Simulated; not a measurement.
# Photoemission of amorphous Ge

Aim: make a small model of amorphous Ge and see how disorder spreads its core levels and valence spectrum.

Calculated with an electronic-structure code; DFT, PBEsol, plane-wave PAW, default files, scalar-relativistic.

### 1. The starting structure

The cell holds 30 atoms: 30 Ge. Its edges and angles: a = 8.978 Å, b = 8.978 Å, c = 8.978 Å, α = 90.0°, β = 90.0°, γ = 90.0°. How the cell was made: glass; density 5.0 g/cm³; hottest run set to 2200 K; random start, relaxed, three short dynamics runs, relaxed.

### 2. Dynamics at 2200 K

A short run with the thermostat set to 2200 K, starting from rest and too brief to equilibrate, lets the random network rearrange; the cutoff and mesh are cut down, since only a plausible structure is wanted.

input.yaml

```yaml
crystal:
  lattice:
    - [8.9779155195, 0.0, 0.0]
    - [0.0, 8.9779155195, 0.0]
    - [0.0, 0.0, 8.9779155195]
  atoms:
    - { symbol: Ge, position: [0.2119351325, 0.3183623021, 0.7953575086] }
    - { symbol: Ge, position: [0.028278352, 0.5480713442, 0.755433932] }
    - { symbol: Ge, position: [0.1364366104, 0.0870686335, 0.2812142264] }
    - { symbol: Ge, position: [0.5929631596, 0.4716564589, 0.0455112336] }
    - { symbol: Ge, position: [0.500643832, 0.5999000947, 0.3835046287] }
    - { symbol: Ge, position: [0.6344254384, 0.9777335201, 0.7119016836] }
    - { symbol: Ge, position: [0.6055325254, 0.2435011925, 0.3974740343] }
    - { symbol: Ge, position: [0.4361525663, 0.8288997101, 0.54515153] }
    - { symbol: Ge, position: [0.6202444126, 0.1746027519, 0.0768597063] }
    - { symbol: Ge, position: [0.1836627885, 0.8273725184, 0.717151857] }
    - { symbol: Ge, position: [0.7566083105, 0.6790108463, 0.4359720121] }
    - { symbol: Ge, position: [0.5606789112, 0.5232026635, 0.7228943522] }
    - { symbol: Ge, position: [0.7796290573, 0.703230442, 0.7542141137] }
    - { symbol: Ge, position: [0.4049125711, 0.3789645934, 0.2324222654] }
    - { symbol: Ge, position: [0.4956374863, 0.7806241341, 0.845741868] }
    - { symbol: Ge, position: [0.1653362245, 0.1054024146, 0.5907545261] }
    - { symbol: Ge, position: [-0.0104778365, 0.4142046174, 0.4990009271] }
    - { symbol: Ge, position: [0.424147074, 1.0436787379, 0.2213504831] }
    - { symbol: Ge, position: [-0.0180416891, 0.3816687102, -0.0131493707] }
    - { symbol: Ge, position: [0.6389813436, 0.2478330989, 0.7965363049] }
    - { symbol: Ge, position: [0.8583773829, 0.0825271679, 0.2121634293] }
    - { symbol: Ge, position: [0.5521149982, 0.7646380114, 0.1525126537] }
    - { symbol: Ge, position: [0.9396949901, 0.9544619897, 0.7594080651] }
    - { symbol: Ge, position: [0.9206827355, 0.2528644335, 0.7238106692] }
    - { symbol: Ge, position: [0.4277997817, 0.2849357447, 0.6213554343] }
    - { symbol: Ge, position: [0.3442987717, 0.0554243065, 0.8316477109] }
    - { symbol: Ge, position: [0.6550181097, 0.9526938079, 0.3807085755] }
    - { symbol: Ge, position: [1.0881863495, 1.0690566362, 0.9941409068] }
    - { symbol: Ge, position: [0.8078314766, 0.3909905019, 0.2596834767] }
    - { symbol: Ge, position: [0.1120509369, 0.3692149341, 0.2418163222] }
kpoints:
  mp_grid: { grid: [1, 1, 1] }
scf:
  occupations: { method: fermi_dirac, width: 0.1 }
  n_extra_bands: 21
hamiltonian:
  xc: pbesol
  pseudopotentials: { kind: paw }
output:
  forces: true
basis:
  ecutwfc: 320
md:
  timestep: 2.5
  n_steps: 150
  ensemble: nvt_langevin
  temperature: 2200
  seed: 0
```

Started as:

```console
> dft run input.yaml --threads 8 --pin off --max-ram 40960MiB --backend cuda --events-out ev --progress --plain --runs-dir out
```

Numbers of over 12 decimals in the logs are rounded to 6 here.

What it wrote:

```text
Warning: md: disabling space-group detection — thermal motion breaks the input geometry's symmetry, so no spatial operation reduces the k-mesh or symmetrises the density; time reversal is kept, so that k and −k are solved as one point where they differ and the mesh holds both, and exact exchange and, on two spinor components, a DFT+U term hold to it where the run has them: on two components no moment then forms, and  [...]
Warning: basis.ecutwfc = 320 eV is below the records' recommended 420 eV, and the density's cutoff is lower with it unless basis.ecutrho_ratio is high enough to keep the records' density cutoff: compare with a run at a higher cutoff
scf.n_extra_bands = 21 over 210 filled bands (N_el = 420.0): the run solves 231 bands
Engine: dft, aarch64-unknown-linux-gnu
Pseudopotentials: kind: paw
Pseudopotential: Ge, paw, valence charge 14, recommended cutoff 420 eV (normal), Ge.paw
Functional definition: PBEsol
  exchange = pbesol_x
  correlation = pbesol_c
[...]
Crystal: 30 atoms, lattice volume = 723.647 Å³
Basis set: ecut = 320 eV, 9435 PW (Γ), exchange–correlation on 108×108×108 points (8 copies of the dense FFT grid, shifted against one another)
Bands: 231, of which v1, the nominal top of the filled ones, is band 210 counted from 1 (209 counted from 0)
Symmetry: 1 space group operations
k-points: 1
Non-local potential: Ge, projectors of the file, l = 0: 2, l = 1: 2, l = 2: 3, l = 3: 1
PAW form: soft (Blöchl's): semilocal exchange-correlation on the pseudo side does not see the compensation charge
PAW frozen core: Ge, regenerated for the run's functional, and the local potential with it (the file was generated under x = pbe(κ = 0.804, μ = 0.219515), c = pbe(β = 0.066725))
PAW one-centre angular grid: Ge, 590 points (default); XC on 64 Gauss nodes
Initial density: superposition of atomic densities (neutral atoms: chi_scale 0, normalization atom), corrected by the library's trained network
Initial wavefunctions: pseudopotential atomic-orbital guess
[...]
Functional: x = pbesol(κ = 0.804, μ = 0.123457), c = pbesol(β = 0.046)
SCF iter   1: F=—  HF=-127600.794310 eV  |F-HF|=—  |Δ(HF+E_count)|=         —  Δρ=7.96e-3  dr2=1.37e0  ethr=1.77e-3  ⟨swp⟩=5.0  Hψ=774  notcnv=0
preconditioner: auto → Resta (q_TF=auto, 2.492 Å⁻¹)  ε∞=2.8  [insulator: Δε(μ)=0.728 eV  Ē_g=20.807 eV  σ=0.100 eV  W_gap=0.95  n_scr=178 (ndim 8)  ℏωp=28.3 eV  f_vac=0.127  D(μ)=1.26/eV (n_scr^D=0)  ε∞_Penn≈2.8]
SCF iter   2: F=—  HF=-127600.401478 eV  |F-HF|=—  |Δ(HF+E_count)|=   3.93e-1  Δρ=3.82e-3  dr2=2.05e-1  ethr=3.27e-4  ⟨swp⟩=2.0  Hψ=319  notcnv=0
[...]
SCF iter  13: F=-127600.346343 eV  HF=-127600.346343 eV  |F-HF|=1.48e-8  |Δ(HF+E_count)|=   5.19e-8  Δρ=6.74e-7  dr2=1.31e-8  ethr=7.14e-12  ⟨swp⟩=4.0  Hψ=708  notcnv=0
SCF 1 converged in 13 iterations: F = -127600.346343 eV  dr2 = 1.31e-8
  greatest PAW one-centre occupation: 0.998 electrons in one spin orbital (limit 2), on the Ge atom at site 18 (counted from 0), in its partial waves of l = 2
md step     0: t =     0.00 fs  T =     0.0 K  F+E_penalty+E_count = -127600.34634255 eV  E_kin = 0.000000 eV  (13 SCF iters)
[...]
preconditioner: auto → LDOS  [insulator: Δε(μ)=0.613 eV  Ē_g=20.851 eV  σ=0.100 eV  W_gap=0.91  n_scr=178 (ndim 8)  ℏωp=28.3 eV  f_vac=0.132  D(μ)=2.06/eV (n_scr^D=6)  ε∞_Penn≈2.8  β→1.0]
[...]
SCF 2 converged in 6 iterations: F = -127600.346668 eV  dr2 = 1.65e-8
md step     1: t =     2.50 fs  T =   115.8 K  F+E_penalty+E_count = -127600.34666764 eV  E_kin = 0.449099 eV  (6 SCF iters)
[...]
SCF 3 converged in 7 iterations: F = -127600.344157 eV  dr2 = 2.39e-8
md step     2: t =     5.00 fs  T =   245.0 K  F+E_penalty+E_count = -127600.34415737 eV  E_kin = 0.950207 eV  (7 SCF iters)
[... from here on, the SCF cycles and remarks between the steps are left out ...]
md step     3: t =     7.50 fs  T =   346.7 K  F+E_penalty+E_count = -127600.33444494 eV  E_kin = 1.344559 eV  (8 SCF iters)
md step     8: t =    20.00 fs  T =   659.3 K  F+E_penalty+E_count = -127600.08358412 eV  E_kin = 2.556645 eV  (6 SCF iters)
md step    13: t =    32.50 fs  T =  1023.4 K  F+E_penalty+E_count = -127599.51109015 eV  E_kin = 3.968367 eV  (6 SCF iters)
md step    18: t =    45.00 fs  T =  1107.0 K  F+E_penalty+E_count = -127598.77289544 eV  E_kin = 4.292893 eV  (6 SCF iters)
md step    23: t =    57.50 fs  T =   994.4 K  F+E_penalty+E_count = -127598.08778853 eV  E_kin = 3.856171 eV  (6 SCF iters)
md step    28: t =    70.00 fs  T =  1020.0 K  F+E_penalty+E_count = -127597.51990259 eV  E_kin = 3.955445 eV  (6 SCF iters)
md step    33: t =    82.50 fs  T =   980.7 K  F+E_penalty+E_count = -127597.16749525 eV  E_kin = 3.802788 eV  (6 SCF iters)
md step    38: t =    95.00 fs  T =  1435.3 K  F+E_penalty+E_count = -127596.94652673 eV  E_kin = 5.565629 eV  (6 SCF iters)
md step    39: t =    97.50 fs  T =  1358.6 K  F+E_penalty+E_count = -127596.96089311 eV  E_kin = 5.268292 eV  (6 SCF iters)
md step    40: t =   100.00 fs  T =  1536.3 K  F+E_penalty+E_count = -127596.98109283 eV  E_kin = 5.957440 eV  (8 SCF iters)
md step    41: t =   102.50 fs  T =  1704.6 K  F+E_penalty+E_count = -127596.97989000 eV  E_kin = 6.610126 eV  (6 SCF iters)
md step    42: t =   105.00 fs  T =  1697.0 K  F+E_penalty+E_count = -127596.94895563 eV  E_kin = 6.580533 eV  (6 SCF iters)
md step    43: t =   107.50 fs  T =  1740.9 K  F+E_penalty+E_count = -127596.89059940 eV  E_kin = 6.750686 eV  (6 SCF iters)
md step    44: t =   110.00 fs  T =  1679.7 K  F+E_penalty+E_count = -127596.80740284 eV  E_kin = 6.513395 eV  (6 SCF iters)
md step    45: t =   112.50 fs  T =  1538.4 K  F+E_penalty+E_count = -127596.70678973 eV  E_kin = 5.965533 eV  (5 SCF iters)
md step    46: t =   115.00 fs  T =  1500.2 K  F+E_penalty+E_count = -127596.58678840 eV  E_kin = 5.817419 eV  (6 SCF iters)
md step    47: t =   117.50 fs  T =  1501.6 K  F+E_penalty+E_count = -127596.43603109 eV  E_kin = 5.822719 eV  (6 SCF iters)
md step    48: t =   120.00 fs  T =  1579.8 K  F+E_penalty+E_count = -127596.26029627 eV  E_kin = 6.126301 eV  (6 SCF iters)
md step    49: t =   122.50 fs  T =  1518.8 K  F+E_penalty+E_count = -127596.06868223 eV  E_kin = 5.889656 eV  (6 SCF iters)
md step    50: t =   125.00 fs  T =  1580.0 K  F+E_penalty+E_count = -127595.86844114 eV  E_kin = 6.127013 eV  (8 SCF iters)
md step    51: t =   127.50 fs  T =  1745.9 K  F+E_penalty+E_count = -127595.65069103 eV  E_kin = 6.770131 eV  (6 SCF iters)
md step    52: t =   130.00 fs  T =  1688.8 K  F+E_penalty+E_count = -127595.42244348 eV  E_kin = 6.548711 eV  (6 SCF iters)
md step    53: t =   132.50 fs  T =  1661.6 K  F+E_penalty+E_count = -127595.21982377 eV  E_kin = 6.443346 eV  (6 SCF iters)
md step    54: t =   135.00 fs  T =  1703.9 K  F+E_penalty+E_count = -127595.04485841 eV  E_kin = 6.607511 eV  (6 SCF iters)
md step    55: t =   137.50 fs  T =  1584.6 K  F+E_penalty+E_count = -127594.89962528 eV  E_kin = 6.144720 eV  (5 SCF iters)
md step    56: t =   140.00 fs  T =  1618.0 K  F+E_penalty+E_count = -127594.79397551 eV  E_kin = 6.274336 eV  (5 SCF iters)
md step    57: t =   142.50 fs  T =  1619.1 K  F+E_penalty+E_count = -127594.72404068 eV  E_kin = 6.278482 eV  (5 SCF iters)
md step    58: t =   145.00 fs  T =  1548.7 K  F+E_penalty+E_count = -127594.68920760 eV  E_kin = 6.005718 eV  (5 SCF iters)
md step    59: t =   147.50 fs  T =  1509.9 K  F+E_penalty+E_count = -127594.69723966 eV  E_kin = 5.855160 eV  (5 SCF iters)
md step    60: t =   150.00 fs  T =  1570.6 K  F+E_penalty+E_count = -127594.75235809 eV  E_kin = 6.090630 eV  (7 SCF iters)
md step    61: t =   152.50 fs  T =  1677.7 K  F+E_penalty+E_count = -127594.84803835 eV  E_kin = 6.505885 eV  (6 SCF iters)
md step    62: t =   155.00 fs  T =  1836.5 K  F+E_penalty+E_count = -127594.95509716 eV  E_kin = 7.121657 eV  (6 SCF iters)
[...]
SCF iter   1: F=—  HF=-127595.038720 eV  |F-HF|=—  |Δ(HF+E_count)|=         —  Δρ=1.88e-4  dr2=2.22e-4  ethr=6.12e-7  ⟨swp⟩=5.0  Hψ=919  notcnv=0
[...]
SCF iter   5: F=-127595.039208 eV  HF=-127595.039208 eV  |F-HF|=1.18e-8  |Δ(HF+E_count)|=   1.54e-7  Δρ=1.36e-6  dr2=2.49e-8  ethr=7.14e-12  ⟨swp⟩=3.0  Hψ=919  notcnv=0
SCF 64 converged in 5 iterations: F = -127595.039208 eV  dr2 = 2.49e-8
md step    63: t =   157.50 fs  T =  1810.8 K  F+E_penalty+E_count = -127595.03920782 eV  E_kin = 7.022004 eV  (5 SCF iters)
[...]
SCF iter   1: F=—  HF=-127595.111970 eV  |F-HF|=—  |Δ(HF+E_count)|=         —  Δρ=1.92e-4  dr2=2.63e-4  ethr=5.29e-7  ⟨swp⟩=4.0  Hψ=877  notcnv=0
[...]
SCF ite
```

Wall time 30 s (1 × NVIDIA GB200 with 8 threads of Arm Neoverse V2, shared host); peak memory 1 GiB; 52 s of CPU time.

Reading the cycles: dr2 is the Hartree energy of the density residual (eV), the measure of convergence; HF is the Harris–Foulkes estimate of the energy, which meets the free energy F at convergence.

Rows from the run:

| time (fs) | T (K) | potential (meV/atom) |
| --- | --- | --- |
| 0.0 | 0 | 0.0 |
| 25.0 | 895 | 14.9 |
| 50.0 | 1006 | 62.4 |
| 75.0 | 958 | 100.2 |
| 100.0 | 1536 | 112.2 |
| 125.0 | 1580 | 149.3 |
| 150.0 | 1571 | 186.5 |
| 175.0 | 1842 | 178.5 |
| 200.0 | 1873 | 226.1 |
| 225.0 | 1548 | 253.9 |
| 250.0 | 1968 | 243.5 |
| 275.0 | 1730 | 241.5 |
| 300.0 | 2011 | 246.7 |
| 325.0 | 2392 | 208.6 |
| 350.0 | 2091 | 220.0 |
| 375.0 | 1728 | 261.4 |

Mean square displacement at the end: Ge 0.84 Å².

Positions (Å) and forces (eV/Å) at 375.0 fs:

```xyz
30
Lattice="8.978 0.000 0.000 0.000 8.978 0.000 0.000 0.000 8.978" Properties=species:S:1:pos:R:3:forces:R:3 pbc="T T T"
Ge    2.205    3.803    7.596    1.358    0.706   -0.477
Ge    0.252    5.387    6.783    1.228   -0.491    0.171
Ge    1.441    0.877    2.272   -0.297    0.131    0.042
Ge    5.661    4.437    0.550    0.171    0.178    0.598
Ge    4.755    5.424    3.248    0.743    0.325   -0.125
Ge    5.846    9.330    5.815    0.699    1.958    1.685
Ge    6.445    2.684    2.868    1.763    1.155    0.585
Ge    4.407    8.331    4.091   -0.755   -0.985   -1.581
Ge    6.929    2.050    0.193   -0.706   -0.268    1.378
Ge    1.776    7.584    6.574    0.212    0.240    0.050
Ge    6.829    7.077    4.563   -0.623   -0.129    0.083
Ge    4.903    4.355    6.991   -1.399    1.570   -1.286
Ge    6.950    5.876    7.505   -1.102    0.158   -0.711
Ge    4.158    2.790    2.179   -1.384    0.371   -0.295
Ge    4.718    7.448    6.644   -0.905   -1.511    1.371
Ge    1.107    0.621    4.832    0.581    0.113    0.198
Ge   -0.248    3.497    3.336    1.075   -0.916   -0.048
Ge    3.948    9.237    1.399    0.194    0.442    0.687
Ge    0.117    3.127   -0.165   -0.422    0.303    0.090
Ge    6.339    2.578    6.959    1.215   -1.278   -1.445
Ge    7.774   -0.331    0.430    0.143    0.010    0.510
Ge    5.420    7.295    0.528    0.334    0.066   -0.259
Ge    8.025    8.061    6.539    0.423    0.788    0.617
Ge    9.479    2.829    6.114   -1.518   -0.242   -1.247
Ge    4.472    2.557    4.767    0.261    0.949    0.015
Ge    3.180    1.385    6.680    1.939    0.288   -1.073
Ge    6.382    9.324    2.654   -0.077   -2.187   -0.497
Ge   10.106    9.887    7.716   -1.929   -0.999    0.678
Ge    7.416    5.532    2.907   -0.861   -0.259   -0.983
Ge    1.659    3.460    1.657   -0.360   -0.486    1.265
```

From the last frames. Pair distribution g(r), Ge–Ge against r; read off at these points:

| r (Å) | pair distribution g(r), Ge–Ge |
| --- | --- |
| 0.04 | 0 |
| 0.26 | 0 |
| 0.41 | 0 |
| 0.64 | 0 |
| 0.86 | 0 |
| 1.09 | 0 |
| 1.24 | 0 |
| 1.46 | 0 |
| 1.69 | 0 |
| 1.91 | 0 |
| 2.06 | 0 |
| 2.29 | 0.367 |
| 2.44 | 1.87 |
| 2.51 | 1.49 |
| 2.66 | 3.22 |
| 2.89 | 1.69 |
| 3.11 | 1.23 |
| 3.34 | 0.823 |
| 3.49 | 0.631 |
| 3.71 | 0.588 |
| 3.94 | 1.32 |
| 4.09 | 0.830 |
| 4.24 | 1.48 |
| 4.31 | 0.940 |
| 4.54 | 0.787 |
| 4.76 | 1.49 |
| 4.91 | 1.02 |
| 5.06 | 1.36 |
| 5.14 | 0.897 |
| 5.36 | 1.25 |
| 5.59 | 0.977 |
| 5.74 | 0.765 |
| 5.96 | 0.936 |

Beyond half the shortest lattice vector, 4.5 Å, g(r) counts periodic images.

This step gave:

| Property | Result |
| --- | --- |
| free energy | -127592.5054 eV |
| energy at zero smearing | -127592.3293 eV |
| smearing term TS | 0.3522 eV |
| Fermi energy | 7.308 eV |
| gap by band count | 0.1946 eV |
| symmetry operations | 1 |

(Continued in part 2 of 5.)

[Logs are printed without paths, hosts, clocks, repeated set-up lines and the standing remarks that a program may print on its own settings, such as how far it seeks lower states.]

[Hosts, paths, dates, database ids (printed as entryN), source tags and the programs' standing remarks are cut or masked in the printed files.]

[Maps of the electrostatic potential energy from the program leave out the sawtooth potential of an applied field or a dipole correction, so their vacuum need not be flat; work functions include it.]
